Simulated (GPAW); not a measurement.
# Ballistic transport through an In chain with one Fe atom in line, cheap and dear, part 2 of 3

How well does an In chain with one Fe atom in line conduct at low bias, and how far do basis and functional move the answer?

GPAW 26.7.0; GPAW LCAO, PAW setups; Landauer transmission from Green's functions with principal layers (ASE), zero bias.

So far, conductance (G₀): step 2 (double-zeta polarised basis) 1.40.

**3. GPAW, szp: basis = "szp(dzp)"**

One radial function a shell plus polarisation makes the matrices smaller; the question is what that costs.

Input file run.py:

```python
import json
import numpy as np
from ase import Atoms
from ase.transport.calculators import TransportCalculator
from gpaw import GPAW, FermiDirac
from gpaw.lcao.tools import get_lcao_hamiltonian
from scipy.linalg import eigh

# The junction with lead layers at both ends, along the third cell vector
device = Atoms(
    ['In', 'In', 'In', 'In', 'In', 'Fe', 'In', 'In', 'In', 'In', 'In'],
    positions=[
        [4.50000, 4.50000, 1.47500],
        [4.50000, 4.50000, 4.42500],
        [4.50000, 4.50000, 7.37500],
        [4.50000, 4.50000, 10.32500],
        [4.50000, 4.50000, 13.27500],
        [4.50000, 4.50000, 15.87550],
        [4.50000, 4.50000, 18.47600],
        [4.50000, 4.50000, 21.42600],
        [4.50000, 4.50000, 24.37600],
        [4.50000, 4.50000, 27.32600],
        [4.50000, 4.50000, 30.27600]],
    cell=[[9.0, 0.0, 0.0], [0.0, 9.0, 0.0], [0.0, 0.0, 31.751]],
    pbc=True,
    magmoms=[0.0, 0.0, 0.0, 0.0, 0.0, 3.0, 0.0, 0.0, 0.0, 0.0, 0.0])

# One principal layer of the lead: the first 3 atoms of the device
lead = Atoms(
    ['In', 'In', 'In'],
    positions=[
        [4.50000, 4.50000, 1.47500],
        [4.50000, 4.50000, 4.42500],
        [4.50000, 4.50000, 7.37500]],
    cell=[[9.0, 0.0, 0.0], [0.0, 9.0, 0.0], [0.0, 0.0, 8.85]],
    pbc=True,
    magmoms=[0.0, 0.0, 0.0])

settings = dict(mode='lcao', basis='szp(dzp)', xc='PBE', h=0.18,
                occupations=FermiDirac(0.1), maxiter=250,
                mixer=dict(beta=0.05, nmaxold=8, weight=100.0),
                convergence=dict(density=0.0001))
energies = np.arange(-3, 3 + 1e-9, 0.075)
eta = 0.0001
n1, n2 = 1, 1
# k and -k transmit alike, so half of the mesh across the current serves
mesh = [(i, j) for i in range(n1) for j in range(n2) if (i, j) <= (-i % n1, -j % n2)]
weights = np.array([1 if (i, j) == (-i % n1, -j % n2) else 2 for i, j in mesh]) / (n1 * n2)

# [... helper functions left out ...]
fermi_lead = ground_state(lead, (1, 1, 13), 'lead.txt')
fermi_device = ground_state(device, (1, 1, 3), 'device.txt')
# [... loop over the mesh left out, but for ...]
        # Shift the lead onto the potential of the device's first layer
        shift = ((H[:, 0, 0] - H0[:, 0, 0]) / S0[0, 0]).real.mean()
# [...]
kT = 8.617333e-5 * 300
bias = [0.1, 0.2, 0.5, 1.0, 1.5, 2.0]
# [... integrals and printing left out ...]
```

Run with:

```
OMP_NUM_THREADS=1 OPENBLAS_NUM_THREADS=1 python run.py
```

What it wrote:

```text
basis functions: device 149, principal layer 42
Fermi level: lead -2.3504 eV, device -2.2520 eV; lead shifted by -0.0040 eV
largest coupling past the next layer 1.86e-06 eV, largest misfit of the first layer 0.170 eV
  E-E_F (eV)   T up        T down      channels up  channels down
    -3.000    8.8046e-01  2.3142e-01    1.0000    1.0000
    -2.925    8.5072e-01  2.2849e-01    1.0000    1.0000
    -2.850    1.0743e-01  2.2563e-01    1.0000    1.0000
    -2.775    2.8158e-01  2.2230e-01    1.0000    1.0000
    -2.700    3.2160e-01  2.1786e-01    1.0000    1.0000
    -2.625    3.2019e-01  2.1151e-01    1.0000    1.0000
    -2.550    3.0105e-01  2.0231e-01    1.0000    1.0000
    -2.475    2.7195e-01  1.8913e-01    1.0000    1.0000
    -2.400    2.3564e-01  1.7061e-01    1.0000    1.0000
    -2.325    1.9256e-01  1.4510e-01    1.0000    1.0000
    -2.250    1.4155e-01  1.1051e-01    1.0000    1.0000
    -2.175    7.9870e-02  6.4107e-02    1.0000    1.0000
    -2.100    2.5951e-03  2.1182e-03    1.0000    1.0000
    -2.025    1.3181e-08  8.7002e-09    0.0000    0.0000
    -1.950    6.0405e-09  3.5745e-09    0.0000    0.0000
    -1.875    5.0654e-09  2.6666e-09    0.0000    0.0000
[...]
2.475    1.3443e+00  1.2419e+00    3.0000    3.0000
     2.550    1.3626e+00  1.1099e+00    3.0000    3.0000
     2.625    1.4011e+00  1.0004e+00    3.0000    3.0000
     2.700    1.4595e+00  9.1755e-01    3.0000    3.0000
     2.775    1.5332e+00  8.5847e-01    3.0000    3.0000
     2.850    1.6054e+00  8.1782e-01    3.0000    3.0000
     2.925    1.6390e+00  7.9060e-01    3.0000    3.0000
     3.000    1.5823e+00  7.7308e-01    3.0000    3.0000
conductance at 300 K: 1.5476 G0 a cell; thermopower -1.749 uV/K
current from the zero-bias T(E) at 0.1 V: 11.926 uA
current from the zero-bias T(E) at 0.2 V: 23.516 uA
current from the zero-bias T(E) at 0.5 V: 58.43 uA
current from the zero-bias T(E) at 1.0 V: 122.76 uA
current from the zero-bias T(E) at 1.5 V: 181.98 uA
current from the zero-bias T(E) at 2.0 V: 243.01 uA
```

Wall time 3.8 min (1 thread of Arm Neoverse V2, shared host); peak memory 1.9 GiB.

Numbers from this step:

| Property | Result |
| --- | --- |
| conductance | 1.548 G₀ |
| largest coupling past the next principal layer | 1.86e-6 eV |
| largest misfit of the first principal layer | 0.1700 eV |
| shift that aligns the lead | -0.003968 eV |
| basis functions of the junction | 149 |
| basis functions of a principal layer | 42 |
| transmission at the Fermi level, spin up | 0.9777 |
| transmission at the Fermi level, spin down | 2.184 |

Each spin. The transmission, zone mean by energy, zero at the Fermi level:

```
energy (eV)  T, spin up  T, spin down
      -3.00       0.880         0.231
      -2.77       0.282         0.222
      -2.70       0.322         0.218
      -2.55       0.301         0.202
      -2.40       0.236         0.171
      -2.17      0.0799        0.0641
      -1.95      6.0e-9        3.6e-9
      -1.73      1.1e-8        4.0e-9
      -1.57      4.5e-7        2.3e-8
      -1.35      9.6e-8        2.8e-7
      -1.12       0.842         0.956
      -0.90       0.997         0.946
      -0.75       0.997         0.881
      -0.53       0.982         0.813
      -0.30       0.966         0.777
      -0.07       0.960          2.21
       0.00       0.978          2.18
       0.07        1.09          1.82
       0.30        2.22          2.80
       0.53        1.98          2.58
       0.75        2.28          2.05
       0.82        2.31          2.08
       0.90        2.26          2.14
       1.12        1.95          2.35
       1.35        1.84          2.27
       1.57        1.93          1.91
       1.73        1.95          1.73
       1.95        1.75          1.67
       2.17        1.47          1.65
       2.40        1.35          1.38
       2.55        1.36          1.11
       2.77        1.53         0.858
       3.00        1.58         0.773
```

Crossings of the lead's bands, unfolded to its shortest repeat. Open channels, zone mean against energy, zero at the Fermi level:

```
energy (eV)  channels, spin up  channels, spin down
    -3.0000                  1                    1
    -2.7750                  1                    1
    -2.4750                  1                    1
    -2.2500                  1                    1
    -2.0250                  0                    0
    -1.7250                  0                    0
    -1.5000                  0                    0
    -1.2750                  0                    0
    -0.9750                  1                    1
    -0.7500                  1                    1
    -0.5250                  1                    1
    -0.2250                  1                    1
     0.0000                  3                    3
     0.2250                  3                    3
     0.5250                  3                    3
     0.7500                  3                    3
     0.9750                  3                    3
     1.2750                  3                    3
     1.5000                  3                    3
     1.7250                  3                    3
     2.0250                  3                    3
     2.2500                  3                    3
     2.4750                  3                    3
     2.7750                  3                    3
     3.0000                  3                    3
```

Not self-consistent under bias; the bias window is split evenly. The current through one cell, from the zero-bias transmission by bias:

```
bias (V)  current through one cell, from the zero-bias transmission (μA)
   0.100                                                            11.9
   0.200                                                            23.5
   0.500                                                            58.4
   1.000                                                             123
   1.500                                                             182
   2.000                                                             243
```

Transmission of the three most open eigenchannels against energy, zero at the Fermi level:

```
energy (eV)  channel 1 up  channel 2 up  channel 3 up  channel 1 down  channel 2 down  channel 3 down
    -3.0000         0.880             0             0           0.231               0               0
    -2.7750         0.282             0             0           0.222               0               0
    -2.4750         0.272             0             0           0.189               0               0
    -2.2500         0.142             0             0           0.111               0               0
    -2.0250        1.3e-8             0             0          8.7e-9               0               0
    -1.7250        1.1e-8             0             0          4.0e-9               0               0
    -1.5000        4.0e-7             0             0          1.9e-7               0               0
    -1.2750        3.6e-7             0             0          6.0e-7               0               0
    -0.9750         0.985             0             0           0.979               0               0
    -0.7500         0.997             0             0           0.881               0               0
    -0.5250         0.982             0             0           0.813               0               0
    -0.2250         0.961       2.2e-10       2.2e-10           0.771          3.4e-8          3.4e-8
     0.0000         0.946        0.0157        0.0157           0.771           0.707           0.707
     0.2250         0.932         0.624         0.624           0.852           0.852           0.811
     0.5250         0.913         0.534         0.534           0.980           0.980           0.625
     0.7500         0.898         0.691         0.691           0.807           0.807           0.437
     0.9750         0.883         0.642         0.642           0.830           0.830           0.564
     1.2750         0.864         0.490         0.490           0.857           0.857           0.626
     1.5000         0.854         0.519         0.519           0.688           0.688           0.655
     1.7250         0.850         0.552         0.552           0.676           0.528           0.528
     2.0250         0.855         0.398         0.398           0.693           0.490           0.490
     2.2500         0.865         0.271         0.271           0.698           0.451           0.451
     2.4750         0.880         0.232         0.232           0.698           0.272           0.272
     2.7750         0.899         0.317         0.317           0.695          0.0817          0.0817
     3.0000         0.910         0.336         0.336           0.695          0.0389          0.0389
```

Site moment by atom:

```
atom  site moment (μB)
 In1              0.06
 In2              0.03
 In3             -0.02
 In4             -0.06
 In5             -0.10
 Fe6              3.12
 In7             -0.10
 In8             -0.06
 In9             -0.02
In10              0.03
In11              0.06
```

The conductance, 1.55 G₀, lies 10 % above that of the dzp run.

**4. Minimal basis**

One function for each valence shell of the setup, as for a first survey of a large system.

run.py, as its differences from that of step 3:

```diff
@@ -38,3 +38,3 @@
 
-settings = dict(mode='lcao', basis='szp(dzp)', xc='PBE', h=0.18,
+settings = dict(mode='lcao', basis='sz(dzp)', xc='PBE', h=0.18,
                 occupations=FermiDirac(0.1), maxiter=250,
```

What it wrote:

```text
basis functions: device 96, principal layer 27
Fermi level: lead -2.2680 eV, device -2.1543 eV; lead shifted by -0.0119 eV
largest coupling past the next layer 1.93e-06 eV, largest misfit of the first layer 0.101 eV
  E-E_F (eV)   T up        T down      [channel counts left out]
    -3.000    4.4584e-01  3.4337e-01
    -2.925    3.3674e-01  3.4114e-01
    -2.850    4.8673e-01  3.3915e-01
[...]
2.925    1.2595e+00  8.1770e-01
     3.000    1.2616e+00  8.0223e-01
conductance at 300 K: 1.812 G0 a cell; thermopower -10.21 uV/K
current from the zero-bias T(E) at 0.1 V: 13.876 uA
current from the zero-bias T(E) at 0.2 V: 27.048 uA
current from the zero-bias T(E) at 0.5 V: 63.632 uA
current from the zero-bias T(E) at 1.0 V: 122.07 uA
current from the zero-bias T(E) at 1.5 V: 177.88 uA
current from the zero-bias T(E) at 2.0 V: 236 uA
```

Elapsed: 2.2 min, on 1 thread; peak memory 1.8 GiB.

Numbers from this step:

| Quantity | Value |
| --- | --- |
| conductance | 1.812 G₀ |
| largest coupling past the next principal layer | 1.93e-6 eV |
| largest misfit of the first principal layer | 0.1011 eV |
| shift that aligns the lead | -0.01193 eV |
| basis functions of the junction | 96 |
| basis functions of a principal layer | 27 |
| transmission at the Fermi level, spin up | 1.008 |
| transmission at the Fermi level, spin down | 2.841 |

Each spin. Transmission, zone mean against energy, zero at the Fermi level:

```
energy (eV)  T, spin up  T, spin down
    -3.0000       0.446         0.343
    -2.7750       0.524         0.337
    -2.7000       0.530         0.335
    -2.4750       0.486         0.319
    -2.2500       0.397         0.277
    -2.0250       0.243         0.173
    -1.7250      3.3e-8        1.7e-8
    -1.5000      5.9e-5        2.2e-7
    -1.2750      1.1e-6        1.7e-6
    -0.9750       0.999         0.954
    -0.7500       0.986         0.869
    -0.5250       0.967         0.825
    -0.2250       0.950         0.815
     0.0000        1.01          2.84
     0.2250        1.67          2.73
     0.3000        1.75          2.90
     0.5250        1.74          2.01
     0.7500        1.95          2.15
     0.8250        1.98          2.13
     0.9750        1.94          2.14
     1.2750        1.68          2.16
     1.5000        1.62          1.93
     1.7250        1.61          1.62
     2.0250        1.48          1.39
     2.2500        1.32          1.29
     2.4750        1.23          1.11
     2.7750        1.23         0.873
     3.0000        1.26         0.802
```

The conductance, 1.81 G₀, lies 29 % above that of the dzp run.

**5. revPBE in the dzp basis: xc = "revPBE"**

Back in the dzp basis, the functional changes from PBE to revPBE, to set the spread between functionals beside that between bases.

run.py, as its differences from that of step 4:

```diff
@@ -38,3 +38,3 @@
 
-settings = dict(mode='lcao', basis='sz(dzp)', xc='PBE', h=0.18,
+settings = dict(mode='lcao', basis='dzp', xc='revPBE', h=0.18,
                 occupations=FermiDirac(0.1), maxiter=250,
```

What it wrote:

```text
basis functions: device 245, principal layer 69
Fermi level: lead -2.0991 eV, device -2.0275 eV; lead shifted by 0.0154 eV
largest coupling past the next layer 1.88e-06 eV, largest misfit of the first layer 0.289 eV
  E-E_F (eV)   T up        T down      channels up  channels down
    -3.000    9.6857e-01  2.2272e-01    1.0000    1.0000
    -2.925    9.9730e-01  2.2070e-01    1.0000    1.0000
    -2.850    5.8646e-01  2.1993e-01    1.0000    1.0000
[...]
2.925    1.9972e+00  7.5175e-01    3.0000    3.0000
     3.000    2.1635e+00  7.4066e-01    3.0000    3.0000
conductance at 300 K: 1.0058 G0 a cell; thermopower -5.866 uV/K
current from the zero-bias T(E) at 0.1 V: 7.8715 uA
current from the zero-bias T(E) at 0.2 V: 16.178 uA
current from the zero-bias T(E) at 0.5 V: 46.718 uA
current from the zero-bias T(E) at 1.0 V: 111.94 uA
current from the zero-bias T(E) at 1.5 V: 169.99 uA
current from the zero-bias T(E) at 2.0 V: 229.92 uA
```

Wall time 6.1 min (1 thread); peak memory 1.9 GiB.

This step gave:

```yaml
conductance: 1.006 G₀
largest_coupling_past_the_next_principal_layer: 1.88e-6 eV
largest_misfit_of_the_first_principal_layer: 0.2895 eV
shift_that_aligns_the_lead: 0.01543 eV
basis_functions_of_the_junction: 245
basis_functions_of_a_principal_layer: 69
transmission_at_the_fermi_level_spin_up: 0.9308
transmission_at_the_fermi_level_spin_down: 0.9993
```

Each spin. Table of transmission, zone mean by energy, zero at the Fermi level:

```
energy (eV)  T, spin up  T, spin down
      -3.00       0.969         0.223
      -2.77      0.0246         0.220
      -2.55       0.337         0.219
      -2.40       0.310         0.209
      -2.17       0.208         0.158
      -1.95      0.0205        0.0161
      -1.73      7.6e-9        8.1e-9
      -1.57      4.2e-8        2.8e-8
      -1.35      2.9e-7        8.7e-7
      -1.12       0.942         0.991
      -0.90       0.995         0.840
      -0.75       0.977         0.775
      -0.53       0.951         0.720
      -0.30       0.934         0.692
      -0.07       0.929          1.09
       0.00       0.931         0.999
       0.07       0.941          1.22
       0.30        2.71          2.63
       0.38        2.73          2.64
       0.53        2.18          2.46
       0.75        2.33          1.83
       0.82        2.40          1.90
       0.90        2.39          2.04
       1.12        2.00          2.44
       1.35        1.81          2.26
       1.57        2.00          1.75
       1.73        2.13          1.60
       1.95        1.89          1.70
       2.17        1.44          1.86
       2.40        1.27          1.45
       2.55        1.29          1.05
       2.77        1.58         0.801
       3.00        2.16         0.741
```

The conductance, 1.01 G₀, lies 28 % below that of the dzp run. The first layer now differs from the lead by 0.29 eV after a shift of 0.015 eV, a far poorer match of lead and junction than at the start, whatever the conductance shows.

**6. All levels side by side**

Times are for 1 thread of Arm Neoverse V2, shared host. The runs compared:

```
no.         run  conductance (G₀)     time  memory (GiB)
  1         dzp             1.403  6.2 min           1.9
  2         szp             1.548  3.8 min           1.9
  3          sz             1.812  2.2 min           1.8
  4  dzp revPBE             1.006  6.1 min           1.9
```

**7. Comparison**

The curves are compared point by point over the common energies.

This step: comparison of transmission and cost over codes and levels (GPAW 26.7.0).

Ladder, by row:

```
      step  code  T at the Fermi level (sum over the listed spins)  conductance (G0)  r.m.s. T(E) from the first  wall time (s)  peak memory (GiB)  threads
       dzp  GPAW                                              2.61             1.403                           0          371.9               1.95        1
       szp  GPAW                                             3.162             1.548                      0.2064            230               1.91        1
        sz  GPAW                                              3.85             1.812                       0.416          130.8               1.78        1
dzp-revPBE  GPAW                                              1.93             1.006                      0.2794          365.2               1.94        1
```

The transmission, zone mean, sum over the listed spins by energy, zero at the Fermi level:

```
energy (eV)     dzp     szp      sz  dzp-revPBE
    -3.0000    1.11    1.11   0.789        1.19
    -2.7750   0.856   0.504   0.861       0.245
    -2.4750   0.492   0.461   0.805       0.545
    -2.2500   0.394   0.252   0.674       0.429
    -2.0250   0.113  2.2e-8   0.416       0.179
    -1.7250  1.4e-8  1.5e-8  5.0e-8      1.6e-8
    -1.5000  1.9e-6  5.9e-7  6.0e-5      9.1e-7
    -1.2750  1.6e-4  9.6e-7  2.8e-6      1.2e-5
    -0.9750    1.92    1.96    1.95        1.88
    -0.7500    1.80    1.88    1.85        1.75
    -0.5250    1.72    1.79    1.79        1.67
    -0.2250    1.66    1.73    1.77        1.62
    -0.0750    3.58    3.17    3.05        2.02
     0.0000    2.61    3.16    3.85        1.93
     0.2250    4.79    4.69    4.40        4.24
     0.3000    5.17    5.02    4.65        5.34
     0.3750    5.14    4.96    4.47        5.37
     0.5250    4.38    4.57    3.75        4.64
     0.7500    4.36    4.33    4.09        4.16
     0.9750    4.47    4.39    4.08        4.51
     1.2750    4.27    4.18    3.84        4.21
     1.5000    4.01    3.92    3.55        3.81
     1.7250    3.81    3.69    3.23        3.73
     2.0250    3.52    3.32    2.88        3.50
     2.2500    3.21    3.01    2.61        3.15
     2.4750    2.73    2.59    2.34        2.50
     2.7750    2.48    2.39    2.10        2.38
     3.0000    2.52    2.36    2.06        2.90
```

(Part 2 of 3 ends here.)

[Logs are printed without paths, hosts, clocks, repeated set-up lines and the standing remarks that a program may print on its own settings, such as how far it seeks lower states.]

[Hosts, paths, dates, database ids (printed as entryN), source tags and the programs' standing remarks are cut or masked in the printed files.]
